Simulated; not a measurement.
# Calculated records

```
Stretching the linear Tc chain, moments started antiparallel
1.0
     7.50000    0.00000    0.00000
     0.00000    7.50000    0.00000
     0.00000    0.00000    4.55187
Tc
2
Direct
  0.50000 0.50000 0.00000
  0.50000 0.50000 0.50000
# method: DFT PBE, plane waves, PAW; relaxation of a chain's period (and 1 further level or step)
# program: unnamed code
# settings of one run: cutoff 500 eV, 1×1×15 k-mesh, Fermi-Dirac occupations, smearing width 0.05 eV, collinear spin, starting moments 2 -2 μB
# cost: 11 runs, 5.9 min in all on 4 threads of Arm Neoverse V2, shared host (the runs of this entry)
# notes: The run is spin-polarised, with a total moment of 0.00 μB a cell (absolute 4.79). Values taken over the cell’s volume include its vacuum. No search over magnetic orders was made; another may lie lower.
# relaxed cell length: 4.552 Å
# conductance at period × 0.88: 6.00 G₀
# conductance at period × 1.0: 3.59 G₀
# conductance at period × 1.13: 3.00 G₀
# conductance at period × 1.3: 3.00 G₀
# absolute moment at period × 0.88: 0 μB
# absolute moment at period × 1.0: 4.74 μB
# absolute moment at period × 1.3: 8.24 μB
```

[Logs are printed without paths, hosts, clocks, repeated set-up lines and the standing remarks that a program may print on its own settings, such as how far it seeks lower states.]

[Hosts, paths, dates, database ids (printed as entryN), source tags and the programs' standing remarks are cut or masked in the printed files.]
